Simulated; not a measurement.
**From LDA to G0W0: WSSe/WSSe (multilayer of trigonal-prismatic sheets)**

Aim: the quasiparticle gap of WSSe/WSSe (multilayer of trigonal-prismatic sheets), starting from LDA.

Main program and level: unnamed code; LDA, then G0W0 on it, plane waves, PAW.

## Step 1: Set-up

The cell holds 6 atoms: 2 W, 2 S and 2 Se. Its edges and angles: a = 3.252 Å, b = 3.252 Å, c = 46.300 Å, α = 90.0°, β = 90.0°, γ = 120.0°. Regions: layer 1 (WSSe), 3 atoms (1 W, 1 S and 1 Se); layer 2 (WSSe), 3 atoms (1 W, 1 S and 1 Se). Vacuum lies along c.

The start is a generated structure, not a measured one. Spin-orbit coupling is left out unless a step names it. The Coulomb interaction is cut off across the vacuum.

The logs state that the PAW files were generated under PBE.

## Step 2: Relaxing the structure

The structure is relaxed first.

This step: DFT, LDA, plane waves, PAW; PAW set soft_1.

File input.yaml:

```yaml
crystal:
  lattice:
    - [3.2525, 0.0, 0.0]
    - [-1.62625, 2.8167476258, 0.0]
    - [0.0, 0.0, 46.3]
  atoms:
    - { symbol: W, position: [0.3333333333, 0.6666666667, 0.4320734341] }
    - { symbol: S, position: [0.6666666667, 0.3333333333, 0.467062635] }
    - { symbol: Se, position: [0.6666666667, 0.3333333333, 0.3970842333] }
    - { symbol: W, position: [0.6666666667, 0.3333333333, 0.5679265659] }
    - { symbol: S, position: [0.3333333333, 0.6666666667, 0.6029157667] }
    - { symbol: Se, position: [0.3333333333, 0.6666666667, 0.532937365] }
  periodic: [true, true, false]
kpoints:
  mp_grid: { grid: [9, 9, 1] }
hamiltonian:
  xc: lda
  pseudopotentials: { kind: paw, paw: { folder: soft_1 }, xc_functional: pbe }
scf:
  occupations: { method: fermi_dirac, width: 0.02 }
relax:
  f_tol: 0.01
  max_steps: 100
  cell: {}
```

The run is started by

```
dft run input.yaml --threads 3 --pin off --max-ram 92160MiB --backend cuda --events-out ev --progress --plain --runs-dir out --devices 1 --max-vram 13GiB
```

Numbers of over 12 decimals in the logs are rounded to 6 here.

Output:

```text
GPUs: using 1 of 1 available (devices: 1).
Engine: dft, x86_64-unknown-linux-gnu
Pseudopotentials: kind: paw
Pseudopotential: W, paw, valence charge 14, recommended cutoff 420 eV (normal), soft_1/W.paw
Pseudopotential: S, paw, valence charge 6, recommended cutoff 420 eV (normal), soft_1/S.paw
Pseudopotential: Se, paw, valence charge 16, recommended cutoff 420 eV (normal), soft_1/Se.paw
Functional definition: SPW92
  exchange = slater_x
  correlation = pw_c
device memory: the entry about to start is reckoned to put 4.6 GiB on a device that reports 52.3 GiB free (of which the cap on the GPU budget leaves the run 13.0 GiB)
GPU FFT provider: cuFFT
GPU libraries: cuBLAS 13.8.2, cuFFT 12.4.0, cuSOLVER 12.3.4
Crystal: 6 atoms, lattice volume = 424.176 Å³
Basis set: ecut = 420 eV, 8435 PW (Γ)
Bands: 44, of which v1, the nominal top of the filled ones, is band 36 counted from 1 (35 counted from 0)
Symmetry: 6 space group operations
Space group: P3m1 (ITA 156), of the structure as read, at distance tolerance 7.5e-5 Å
k-points: 12 of 81 (time reversal used)
Non-local potential: W, projectors of the file, l = 0: 3, l = 1: 2, l = 2: 2, l = 3: 1
Non-local potential: S, projectors of the file, l = 0: 2, l = 1: 2, l = 2: 1
Non-local potential: Se, projectors of the file, l = 0: 2, l = 1: 2, l = 2: 3, l = 3: 1
PAW form: soft (Blöchl's): semilocal exchange-correlation on the pseudo side does not see the compensation charge
PAW frozen core: W, regenerated for the run's functional, and the local potential with it (the file was generated under x = pbe(κ = 0.804, μ = 0.219515), c = pbe(β = 0.066725))
PAW frozen core: S, regenerated for the run's functional, and the local potential with it (the file was generated under x = pbe(κ = 0.804, μ = 0.219515), c = pbe(β = 0.066725))
PAW frozen core: Se, regenerated for the run's functional, and the local potential with it (the file was generated under x = pbe(κ = 0.804, μ = 0.219515), c = pbe(β = 0.066725))
PAW one-centre angular grid: W, 590 points (default); XC on 64 Gauss nodes
PAW one-centre angular grid: S, 110 points (default); XC on 64 Gauss nodes
PAW one-centre angular grid: Se, 590 points (default); XC on 64 Gauss nodes
Initial density: superposition of atomic densities (neutral atoms: chi_scale 0, normalization atom)
Initial wavefunctions: pseudopotential atomic-orbital guess
GPU buffer pool allocated for 184320 grid points (all kernels)
GPU transforms: local potential and band sums: pruned to the plane-wave sphere, on 24×24×320
Functional: x = slater, c = lda
SCF iter   1: F=—  HF=-32771.836564 eV  |F-HF|=—  |Δ(HF+E_count)|=         —  Δρ=2.00e-2  dr2=2.36e0  ethr=3.10e-3  ⟨swp⟩=17.5  Hψ=3748  notcnv=0
preconditioner: auto → Resta (q_TF=auto, 2.030 Å⁻¹)  ε∞=2.6  [insulator: Δε(μ)=1.205 eV  Ē_g=8.644 eV  σ=0.020 eV  W_gap=1.00  n_scr=28 (ndim 8)  ℏωp=10.8 eV  f_vac=0.713  D(μ)=0.00/eV (n_scr^D=0)  ε∞_Penn≈2.6  vacuum switching on, ρ_ref=5.4e-3 e/Å³]
SCF iter   2: F=—  HF=-32771.217468 eV  |F-HF|=—  |Δ(HF+E_count)|=   6.19e-1  Δρ=9.25e-3  dr2=9.62e-1  ethr=3.10e-3  ⟨swp⟩=3.9  Hψ=1040  notcnv=0  defer=21
SCF iter   3: F=—  HF=-32771.220769 eV  |F-HF|=—  |Δ(HF+E_count)|=   3.30e-3  Δρ=6.70e-3  dr2=1.62e0  ethr=1.34e-3  ⟨swp⟩=4.3  Hψ=1187  notcnv=0  defer=23
SCF iter   4: F=—  HF=-32771.071579 eV  |F-HF|=—  |Δ(HF+E_count)|=   1.49e-1  Δρ=2.06e-3  dr2=1.66e-2  ethr=1.34e-3  ⟨swp⟩=4.2  Hψ=1201  notcnv=0  defer=24
SCF iter   5: F=—  HF=-32771.074816 eV  |F-HF|=—  |Δ(HF+E_count)|=   3.24e-3  Δρ=1.29e-3  dr2=1.16e-2  ethr=2.31e-5  ⟨swp⟩=4.3  Hψ=1294  notcnv=0  defer=24
SCF iter   6: F=—  HF=-32771.072905 eV  |F-HF|=—  |Δ(HF+E_count)|=   1.91e-3  Δρ=2.68e-4  dr2=6.86e-4  ethr=1.61e-5  ⟨swp⟩=3.6  Hψ=1104  notcnv=0  defer=24
SCF iter   7: F=—  HF=-32771.072822 eV  |F-HF|=—  |Δ(HF+E_count)|=   8.32e-5  Δρ=1.67e-4  dr2=9.70e-4  ethr=9.53e-7  ⟨swp⟩=4.0  Hψ=1283  notcnv=0  defer=24
SCF iter   8: F=—  HF=-32771.072884 eV  |F-HF|=—  |Δ(HF+E_count)|=   6.23e-5  Δρ=6.94e-5  dr2=1.08e-4  ethr=9.53e-7  ⟨swp⟩=2.8  Hψ=711  notcnv=0  defer=24
SCF iter   9: F=—  HF=-32771.072652 eV  |F-HF|=—  |Δ(HF+E_count)|=   2.32e-4  Δρ=1.74e-5  dr2=2.95e-6  ethr=1.50e-7  ⟨swp⟩=3.0  Hψ=788  notcnv=0  defer=24
SCF iter  10: F=—  HF=-32771.073074 eV  |F-HF|=—  |Δ(HF+E_count)|=   4.22e-4  Δρ=9.35e-6  dr2=1.22e-6  ethr=4.09e-9  ⟨swp⟩=3.9  Hψ=1173  notcnv=0  defer=24
SCF iter  11: F=—  HF=-32771.073074 eV  |F-HF|=—  |Δ(HF+E_count)|=   1.03e-7  Δρ=7.16e-6  dr2=6.77e-7  ethr=1.69e-9  ⟨swp⟩=3.0  Hψ=857  notcnv=0  defer=24
SCF iter  12: F=—  HF=-32771.073074 eV  |F-HF|=—  |Δ(HF+E_count)|=   2.75e-9  Δρ=2.92e-6  dr2=1.22e-7  ethr=9.40e-10  ⟨swp⟩=2.7  Hψ=833  notcnv=0  defer=24
SCF iter  13: F=-32771.073074 eV  HF=-32771.073074 eV  |F-HF|=1.59e-8  |Δ(HF+E_count)|=   8.92e-9  Δρ=1.11e-6  dr2=2.33e-8  ethr=1.39e-10  ⟨swp⟩=6.7  Hψ=2167  notcnv=0
SCF 1 converged in 13 iterations: F = -32771.073074 eV  dr2 = 2.33e-8
  greatest PAW one-centre occupation: 1.000 electrons in one spin orbital (limit 2), on the Se atom at site 5 (counted from 0), in its partial waves of l = 2
relax step   1: F+E_penalty+E_count = -32771.07307374 eV  Δ(F+E_penalty+E_count) = +0.000e0 eV  max|allowed force component| = 2.511e0 eV/Å  Δτ_max = 0.0000 Å  P = -8.125 N/m  Ω = 424.176 Å³  fix = [c, alpha, beta]  reactions: c -0.000 N/m  (13 SCF iters, dr2 threshold 1.00e-7 eV, accepted)
[...]
relax step   2: F+E_penalty+E_count = -32771.28576691 eV  Δ(F+E_penalty+E_count) = -2.127e-1 eV  max|allowed force component| = 1.484e0 eV/Å  Δτ_max = 0.1976 Å  P = +5.701 N/m  Ω = 396.115 Å³  energy of the carried Pulay correction = +2.239e-3 eV  fix = [c, alpha, beta]  reactions: c +0.000 N/m  (10 SCF iters, dr2 threshold 6.00e-7 eV, accepted)
[...]
relax step   3: F+E_penalty+E_count = -32771.39433671 eV  Δ(F+E_penalty+E_count) = -1.086e-1 eV  max|allowed force component| = 5.594e-2 eV/Å  Δτ_max = 0.1949 Å  P = -1.105 N/m  Ω = 409.631 Å³  energy of the carried Pulay correction = +1.142e-3 eV  fix = [c, alpha, beta]  reactions: c -0.000 N/m  (10 SCF iters, dr2 threshold 6.00e-7 eV, accepted)
[...]
relax step   4: F+E_penalty+E_count = -32771.40037539 eV  Δ(F+E_penalty+E_count) = -6.039e-3 eV  max|allowed force component| = 1.475e-1 eV/Å  Δτ_max = 0.0998 Å  P = -0.435 N/m  Ω = 407.605 Å³  energy of the carried Pulay correction = +1.304e-3 eV  fix = [c, alpha, beta]  reactions: c -0.000 N/m  (10 SCF iters, dr2 threshold 6.00e-7 eV, accepted)
[...]
relax step   5: F+E_penalty+E_count = -32771.40152502 eV  Δ(F+E_penalty+E_count) = -1.150e-3 eV  max|allowed force component| = 1.063e-2 eV/Å  Δτ_max = 0.0245 Å  P = +0.116 N/m  Ω = 406.784 Å³  energy of the carried Pulay correction = +1.370e-3 eV  fix = [c, alpha, beta]  reactions: c +0.000 N/m  (8 SCF iters, dr2 threshold 6.00e-7 eV, accepted)
[...]
relax step   6: F+E_penalty+E_count = -32771.40158807 eV  Δ(F+E_penalty+E_count) = -6.305e-5 eV  max|allowed force component| = 7.340e-4 eV/Å  Δτ_max = 0.0089 Å  P = -0.001 N/m  Ω = 407.125 Å³  energy of the carried Pulay correction = +1.343e-3 eV  fix = [c, alpha, beta]  reactions: c -0.000 N/m  (8 SCF iters, dr2 threshold 8.84e-9 eV, accepted)
[...]
relax step   7: F+E_penalty+E_count = -32771.40027260 eV  Δ(F+E_penalty+E_count) = +1.315e-3 eV  max|allowed force component| = 9.819e-4 eV/Å  Δτ_max = 0.0000 Å  P = -0.006 N/m  Ω = 407.125 Å³  fix = [c, alpha, beta]  reactions: c -0.000 N/m  stress off target by 5.85e-3 N/m on what of the cell is left free  SCF on the basis re-selected at this cell (its energy is not comparable with the rows above)  (8 SCF iters)
basis re-selected at this cell: Δ(F+E_penalty+E_count) = +1.315e-3 eV, ΔP = -0.004 N/m vs the last step (what re-selecting the basis moved, of the pressure what is left beyond the Pulay correction that the steps carried, after the strain that the cell walked since its last selection, with what the two solves' SCF thresholds leave and, on support functions, any second-order correction that the steps lacked; it is no m [...]
SCF converged after 8 iterations
Free energy (F): -32771.400273 eV
Harris-Foulkes:  -32771.400273 eV  (|F-HF|=2.40e-10)
Internal energy: -32771.400273 eV  (E = F + TS)
E sigma→0 (E₀):  -32771.400273 eV
Fermi energy:    -4.711773 eV
--- Per-component energies (eV) ---
  E_band       = -2306.298304
  E_kinetic    = 1286.588359
  E_local      = -418379.205434  (includes V_loc(G=0)·N_el)
  E_nonlocal   = -668.184345
  E_hartree    = 208506.218543
  E_xc         = -880.981348
  E_vxc        = -814.388770  (∫ρ·V_xc dr)
  E_paw        = -21894.374979  (= ΣΔE_a)
  E_vpaw       = -743.544461  (= ΣTr[D̂ρ^β])
  E_aug_tail   = -0.000420  (compensation charges beyond the density's cutoff)
  E_ewald      = 199253.231737
  E_core_change = 5.307614  (= ΣΔE_core)
  E_smearing   = -0.000000  (= −TS)
  E_closure    = -0.000000  (closes the sum)
  Σ components = -32771.400273   (vs F -32771.400273, Δ=0.00e0)
--- Forces (eV/Å), atoms counted from 1 ---
  atom   1  W      0.00000000     0.00000000    -0.00072985
  atom   2  S      0.00000000    -0.00000000     0.00086070
  atom   3  Se    -0.00000000    -0.00000000    -0.00018446
  atom   4  W      0.00000000    -0.00000000    -0.00070374
  atom   5  S     -0.00000000     0.00000000     0.00055426
  atom   6  Se     0.00000000     0.00000000    -0.00052438
  max |Σ_I F_I| component: 7.27e-4 eV/Å
--- 2D stress c σ (N/m, compression-positive) ---
       -0.005852       0.000000      -0.000000
        0.000000      -0.005852       0.000000
       -0.000000       0.000000      -0.000000
  P = ½ c Tr σ = -0.0059 N/m
--- Band table (eV; the first three rows and the last of 12) ---
  k-point 0: bands = [... 32 lower, -6.5850, -6.5850, -5.9524, -5.2507, -2.9025, -2.9025, -2.5993 (-2.5993°), -2.5993 (-2.5993°), ... 4 higher]
  k-point 1: bands = [... 32 lower, -6.8498, -6.6952, -5.9602, -5.4786, -3.2866, -3.0348, -2.8983, -2.5861, ... 4 higher]
  k-point 2: bands = [... 32 lower, -7.0091, -6.9796, -6.5741, -6.0572, -3.8936, -3.2729, -3.2395, -2.6696, ... 4 higher]
  k-point 11: bands = [... 32 lower, -8.2182, -7.7002, -5.9967, -5.3876, -4.1001, -3.4912, -3.0774, -2.1639, ... 4 higher]
  ° read free of the cell's end (the report's vacuum.weakly_bound_levels)
--- Relaxed structure (6 steps of the walk, 6 accepted, 1 SCFs on fresh bases) ---
  F+E_penalty+E_count = -32771.40027260 eV   max|allowed force component| = 9.819e-4 eV/Å   (the final SCF, on the basis selected at the relaxed cell)
  cell:  # Å, volume = 407.1252 Å³
    - [3.186458, 0.0, 0]
    - [-1.593229, 2.759554, 0]
    - [0, 0, 46.3]
  atoms:
    - { symbol: W, position: [0.333333, 0.666667, 0.433895] }
    - { symbol: S, position: [0.666667, 0.333333, 0.466930] }
    - { symbol: Se, position: [0.666667, 0.333333, 0.397226] }
    - { symbol: W, position: [0.666667, 0.333333, 0.568574] }
    - { symbol: S, position: [0.333333, 0.666667, 0.601540] }
    - { symbol: Se, position: [0.333333, 0.666667, 0.531835] }
```

Run time: 20 s. Hardware: 1 × NVIDIA H100 80GB HBM3 (shared by 6 runs) with 3 threads of AMD EPYC 7R13 (Zen 3), shared host; peak memory 1 GiB; 33 s of CPU time.

Step by step:

```tsv
step	energy less that of the first step (eV)	largest force component (eV/Å)	volume (Å³)
1	0.0000	2.5106	424.18
2	-0.2127	1.4838	396.11
3	-0.3213	0.0559	409.63
4	-0.3273	0.1475	407.60
5	-0.3285	0.0106	406.78
6	-0.3285	0.0007	407.13
7*	-0.3272	0.0010	407.13
```

Relaxation steps marked * repeat the geometry before them on a plane-wave basis chosen anew for their cell, so energy and pressure can jump there.

The run keeps the 6 symmetry operations that it works with, so distortions that break them were not tested.

```tsv
cell as run	before	after	change
a (Å)	3.252	3.186	-2.0 %
b (Å)	3.252	3.186	-2.0 %
```

The atoms that moved most (Å, along periodic axes as changes of fractional coordinates times the final cell, across vacuum about the mean position):

```tsv
atom	dx	dy	dz	length
W1	0.000	0.000	0.084	0.084
S5	0.000	0.000	-0.064	0.064
Se6	0.000	0.000	-0.051	0.051
W4	0.000	0.000	0.030	0.030
Se3	0.000	0.000	0.007	0.007
S2	0.000	0.000	-0.006	0.006
```

Final coordinates:

```xyz
6
Lattice="3.1865 0.0000 0.0000 -1.5932 2.7596 0.0000 0.0000 0.0000 46.3000" Properties=species:S:1:pos:R:3
W     0.0000    1.8397   20.0894
S     1.5932    0.9199   21.6189
Se    1.5932    0.9199   18.3916
W     1.5932    0.9199   26.3250
S     0.0000    1.8397   27.8513
Se    0.0000    1.8397   24.6239
```

The program's warnings for this run: band table not solved further.

## Step 3: Bands along the symmetry lines

Levels along a band path and on the mesh show where this functional puts the band edges.

The cell differs from the one that the last finished run ended in (c 46.300 → 42.100 Å).

File input.yaml:

```yaml
crystal:
  lattice:
    - [3.1864579694, 0.0, 0.0]
    - [-1.5932289847, 2.7595535496, 0.0]
    - [0.0, 0.0, 42.1]
  atoms:
    - { symbol: W, position: [0.3333333333, 0.6666666667, 0.4279792488] }
    - { symbol: S, position: [0.6666666667, 0.3333333333, 0.4643097238] }
    - { symbol: Se, position: [0.6666666667, 0.3333333333, 0.3876517876] }
    - { symbol: W, position: [0.6666666667, 0.3333333333, 0.576093483] }
    - { symbol: S, position: [0.3333333333, 0.6666666667, 0.6123482124] }
    - { symbol: Se, position: [0.3333333333, 0.6666666667, 0.535689296] }
  periodic: [true, true, false]
kpoints:
  mp_grid: { grid: [9, 9, 1] }
  band_path:
    path:
      - [0, 0, 0]
      - [0.5, 0, 0]
      - [0.3333333333333, 0.3333333333333, 0]
      - [0, 0, 0]
    npoints: 10
hamiltonian:
  xc: lda
  pseudopotentials: { kind: paw, paw: { folder: soft_1 }, xc_functional: pbe }
scf:
  occupations: { method: fermi_dirac, width: 0.02 }
  n_extra_bands: 6
output:
  eigenvalues: true
  forces: true
  stress: true
  write_density: true
  write_potential: true
  elf: true
  volumetric_format: npy
```

Output:

```text
[...]
GPUs: using 1 of 1 available (devices: 1).
[...]
GPU FFT provider: cuFFT
GPU libraries: cuBLAS 13.8.2, cuFFT 12.4.0, cuSOLVER 12.3.4
Crystal: 6 atoms, lattice volume = 370.194 Å³
Basis set: ecut = 420 eV, 7281 PW (Γ)
Bands: 42, of which v1, the nominal top of the filled ones, is band 36 counted from 1 (35 counted from 0)
Symmetry: 6 space group operations
[...]
k-points: 12 of 81 (time reversal used)
[...]
GPU buffer pool allocated for 165888 grid points (all kernels)
[...]
SCF iter   1: F=—  HF=-32772.269064 eV  |F-HF|=—  |Δ(HF+E_count)|=         —  Δρ=2.13e-2  dr2=3.02e0  ethr=3.10e-3  ⟨swp⟩=14.7  Hψ=3297  notcnv=0
[...]
SCF iter  12: F=-32771.400274 eV  HF=-32771.400274 eV  |F-HF|=2.69e-8  |Δ(HF+E_count)|=   6.74e-9  Δρ=1.77e-6  dr2=4.45e-8  ethr=1.22e-10  ⟨swp⟩=14.3  Hψ=5146  notcnv=0
SCF 1 converged in 12 iterations: F = -32771.400274 eV  dr2 = 4.45e-8
[...]
NSCF: frozen V_eff on 31 k-points
WARN: The output density's exchange-correlation potential varies sharply where the density is thin. Do not read a vacuum level from v_tot or v_xc, or from such a field of the output density. On a cell that repeats whose density bears no net charge and no dipole along the vacuum's axis use v_es (v_loc + v_h of the components); under efield.dipole_correction with no amplitude use v_es + v_field, which holds any externa [...]
SCF converged after 12 iterations
Free energy (F): -32771.400274 eV
[...]
Internal energy: -32771.400274 eV  (E = F + TS)
E sigma→0 (E₀):  -32771.400274 eV
Fermi energy:    -4.712074 eV
[...]
--- Forces (eV/Å), atoms counted from 1 ---
  atom   1  W      0.00000000     0.00000000    -0.00066138
  atom   2  S      0.00000000    -0.00000000     0.00089555
  atom   3  Se    -0.00000000    -0.00000000    -0.00005043
  atom   4  W     -0.00000000    -0.00000000    -0.00071425
  atom   5  S     -0.00000000    -0.00000000     0.00072574
  atom   6  Se     0.00000000     0.00000000    -0.00030803
  max |Σ_I F_I| component: 1.13e-4 eV/Å
--- 2D stress c σ (N/m, compression-positive) ---
       -0.005790       0.000000       0.000000
        0.000000      -0.005790       0.000000
        0.000000       0.000000       0.000000
  P = ½ c Tr σ = -0.0058 N/m
--- Band table (eV; the first three rows and the last of 12) ---
  k-point 0: bands = [... 32 lower, -6.5852, -6.5852, -5.9527, -5.2509, -2.9028, -2.9028, -2.5997, -2.5997, ... 2 higher]
  k-point 1: bands = [... 32 lower, -6.8500, -6.6955, -5.9605, -5.4788, -3.2869, -3.0351, -2.8986, -2.5864, ... 2 higher]
  k-point 2: bands = [... 32 lower, -7.0094, -6.9799, -6.5744, -6.0574, -3.8940, -3.2732, -3.2398, -2.6699, ... 2 higher]
  k-point 11: bands = [... 32 lower, -8.2185, -7.7004, -5.9971, -5.3879, -4.1004, -3.4914, -3.0777, -2.1641, ... 2 higher]
```

Elapsed: 7.5 s, on 1 × NVIDIA H100 80GB HBM3 (shared by 6 runs) with 3 threads; peak memory 1.1 GiB; 13 s of CPU time.

Numbers from this step:

```
filled bands                    : 36
gap                             : 1.039 eV
valence top at                  : Γ
conduction bottom at            : k = (0.167, 0.167, 0.000)
least direct gap                : 1.287 eV
cell height                     : 42.1 Å
thickness between outer atoms   : 9.460 Å
ionisation potential (top face) : 5.906 eV
electron affinity (top face)    : 4.867 eV
```

Over mesh and path the gap is 1.039 eV, from k = Γ to k = (0.167, 0.167, 0.000). The least direct gap found is 1.287 eV, at k = (0.333, 0.333, 0.000). On the 9×9×1 mesh alone the same run gives 1.128 eV, so that mesh misses an edge of LDA: 1.128 − 1.039 = +0.089 eV. The program's warnings for this run: xc potential rough in thin density.

Electronic bands along the path, in eV, zero at the top of the highest nominally filled band:

```tsv
point	band 33	band 34	band 35	band 36	band 37	band 38	band 39	band 40
Γ	-1.33	-1.33	-0.70	0.00	2.35	2.35	2.65	2.65
halfway	-1.85	-1.67	-1.51	-0.97	1.34	1.91	2.03	2.54
M	-1.67	-1.63	-1.03	-1.00	2.12	2.37	2.73	3.03
halfway	-2.76	-2.27	-1.10	-0.48	1.79	2.38	2.70	2.81
K	-2.97	-2.45	-0.75	-0.14	1.15	1.76	2.17	3.09
halfway	-2.09	-1.50	-1.44	-0.82	1.04	1.72	1.98	2.40
Γ	-1.33	-1.33	-0.70	0.00	2.35	2.35	2.65	2.65
```

ELF in the ca plane at fractional y = 0.333, with atoms of S and Se and W within 0.2 Å of it. It is the smooth field of the valence electrons, not physical close to the nuclei.

Ten even steps from '0' (0.00) to '9' (0.93), each cell a mean:
```
00000000013688877742237888851024553245424543
00000000136899735752257537983001232565742210
00000000147999512652257105994000122651662210
00000000136899745752258647982001332566742321
00000000013578877742237888841135564245335654
00000000000123455322323454310367776422257777
00000000000001122113421221000478776533467888
00000000000134566422223565310267776322247777
```
Columns run along c (16.0 Å, from fractional 0.26 to 0.64 of the cell), rows up along a (3.2 Å). Atoms in or near the plane, at fractional coordinates: S at (0.46, 0.67), Se at (0.39, 0.67), W at (0.58, 0.67).

Valence density in the ca plane at fractional y = 0.333, with atoms of S and Se and W within 0.2 Å of it. It is the smooth field of the valence electrons, not physical close to the nuclei.

Values in e/Å³, 5 rows by 16 columns, each cell a mean:
```
 0  0  0  0  0  3  1  0  1  1  0  0  0  3  1  0
 0  0  0  0  0 21  2  0  1  1  0  0  1  5  2  0
 0  0  0  0  0  3  1  0  1  1  0  0  1  3  1  0
 0  0  0  0  0  0  0  1  0  0  0  0  0  0  0  0
 0  0  0  0  0  0  0  1  0  0  0  0  0  0  0  0
```
Columns run along c (16.0 Å, from fractional 0.26 to 0.64 of the cell), rows up along a (3.2 Å). Atoms in or near the plane, at fractional coordinates: S at (0.46, 0.67), Se at (0.39, 0.67), W at (0.58, 0.67).

(Continued in part 2 of 2.)

[Paths, hosts, dates, memory and timing lines, banners, echoed tables and standing remarks are left out of the program output.]

[Logs are printed without paths, hosts, clocks, repeated set-up lines and the standing remarks that a program may print on its own settings, such as how far it seeks lower states.]

[Runs of the session that timed out or met a known fault of the program may be left out.]

[Cells called generated may have been cut or substituted from an entry of the Crystallography Open Database or the Materials Project.]

[Hosts, paths, dates, database ids (printed as entryN), source tags and the programs' standing remarks are cut or masked in the printed files.]
